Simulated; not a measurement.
Records of electronic-structure calculations.

```xyz
6
Lattice="3.735 -3.834 0.000 3.735 3.834 0.000 0.000 0.000 3.530" Properties=species:S:1:pos:R:3 pbc="T T T" subject="CoReS4: relaxing a made-up structure" method="DFT, PBE, plane-wave PAW, files of the set soft_1, scalar-relativistic, ferromagnetic start, cell and ions relaxed at zero pressure; PAW set soft_1" program="unnamed code" settings="cutoff 420 eV, 5×5×8 k-mesh, Fermi-Dirac occupations, smearing width 0.05 eV, collinear spin, PAW set soft 1, starting moments 1 2 0 0 0 0 μB" cost="1 run, 51 s in all on 4 threads of Intel Xeon at 2.60GHz (Ice Lake), shared host (the runs of this entry)" notes="The run is spin-polarised, with a total moment of -0.25 μB a cell (absolute 0.64). The program’s warnings: seeded moment not kept. Spin-orbit coupling is left out, which can matter for elements this heavy." space_group_relaxed="Cmmm" conventional_cell="a = 7.470, b = 7.668, c = 3.530 Å; α = 90.0°, β = 90.0°, γ = 90.0°" volume_per_atom="16.85 Å³ (guess 19.40)" total_moment="0.25 μB in the cell of 6 atoms"
Re    3.735    0.000    1.765
Co    0.000    0.000    0.000
S     6.062    0.000    1.765
S     3.735    1.565    0.000
S     1.408    0.000    1.765
S     3.735   -1.565    0.000
```

[Logs are printed without paths, hosts, clocks, repeated set-up lines and the standing remarks that a program may print on its own settings, such as how far it seeks lower states.]

[Hosts, paths, dates, database ids (printed as entryN), source tags and the programs' standing remarks are cut or masked in the printed files.]
